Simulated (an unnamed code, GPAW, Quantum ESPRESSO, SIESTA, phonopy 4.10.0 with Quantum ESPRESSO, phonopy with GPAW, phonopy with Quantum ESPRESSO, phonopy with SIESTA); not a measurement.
## CaZr3 (Pm-3m): zone-centre modes from displaced atoms: from forces to phonons, Quantum ESPRESSO LDA (own cell)

phonopy 4.10.0 with Quantum ESPRESSO 7.5; DFT LDA, plane waves, GBRV ultrasoft pseudopotentials.

The structure was built from a prototype and need not be the compound's stable phase.

The structure is cubic, space group Pm-3m (No. 221). Conventional cell: a = 4.527 Å, b = 4.527 Å, c = 4.527 Å, α = 90.00°, β = 90.00°, γ = 90.00°. Ca has 12 Zr at 3.20 Å nearest. Zr has 4 Ca at 3.20 Å and 8 Zr at 3.20 Å nearest. Farther neighbours are not listed.

Numbers from this step:

- highest optical zone-centre mode (no LO-TO term): 210.4 cm⁻¹
- lowest optical zone-centre mode: 96.8 cm⁻¹

No LO-TO term; unit eigenvectors of the mass-weighted matrix. Modes at Γ, with each element's share of the kinetic energy:

```csv
mode,frequency (cm⁻¹),symmetry,Ca %,Zr %
1,0.0,T1u,13,87
2,0.0,T1u,13,87
3,0.0,T1u,13,87
4,96.8,T1u,2,98
5,96.8,T1u,2,98
6,96.8,T1u,2,98
7,145.2,T2u,0,100
8,145.2,T2u,0,100
9,145.2,T2u,0,100
10,210.4,T1u,85,15
11,210.4,T1u,85,15
12,210.4,T1u,85,15
```

Displacements in mode 6 (96.8 cm⁻¹), the largest set to 1:
```
Ca1  0.02 -0.05 -0.26
Zr2 -0.08 -0.09 -0.44
Zr3  0.04  0.19 -0.44
Zr4  0.04 -0.09  1.00
```

Displacements in mode 8 (145.2 cm⁻¹), the largest set to 1:
```
Ca1  0.00  0.00  0.00
Zr2  0.00  1.00  0.29
Zr3  0.04  0.00 -0.29
Zr4 -0.04 -1.00  0.00
```

The lowest optical mode at Γ lies at 97 cm⁻¹.

**Question.** Which input gives these results?

The system, level and task follow from the heading and the kind of results. Meshes, cutoffs and thresholds can't be read from the results; these are the ones that the run used.

phonons.py

```python
import numpy as np
import phonopy

ph = phonopy.load('phonopy_disp.yaml', produce_fc=False, is_nac=False)
f = np.load('forces.npy')
ph.forces = f - f.mean(axis=1, keepdims=True)
ph.produce_force_constants()
ph.symmetrize_force_constants()
ph.run_qpoints([[0, 0, 0]])
print('THz', np.round(ph.qpoints.frequencies[0], 3))
ph.set_irreps([0, 0, 0], degeneracy_tolerance=0.05)
ph.show_irreps()
```

Command:

```bash
$ python phonons.py
```

Measured cost: 4 min on 4 threads of Intel Xeon at 2.70GHz, shared host (Quantum ESPRESSO, forces on displaced supercells, LDA, CaZr3, 4 atoms, k-mesh 10×10×10, supercell 1×1×1).

[Host names and launcher messages were left out of these logs when they were recorded.]

[Logs are printed without paths, hosts, clocks, repeated set-up lines and the standing remarks that a program may print on its own settings, such as how far it seeks lower states.]

[Hosts, paths, dates, database ids (printed as entryN), source tags and the programs' standing remarks are cut or masked in the printed files.]
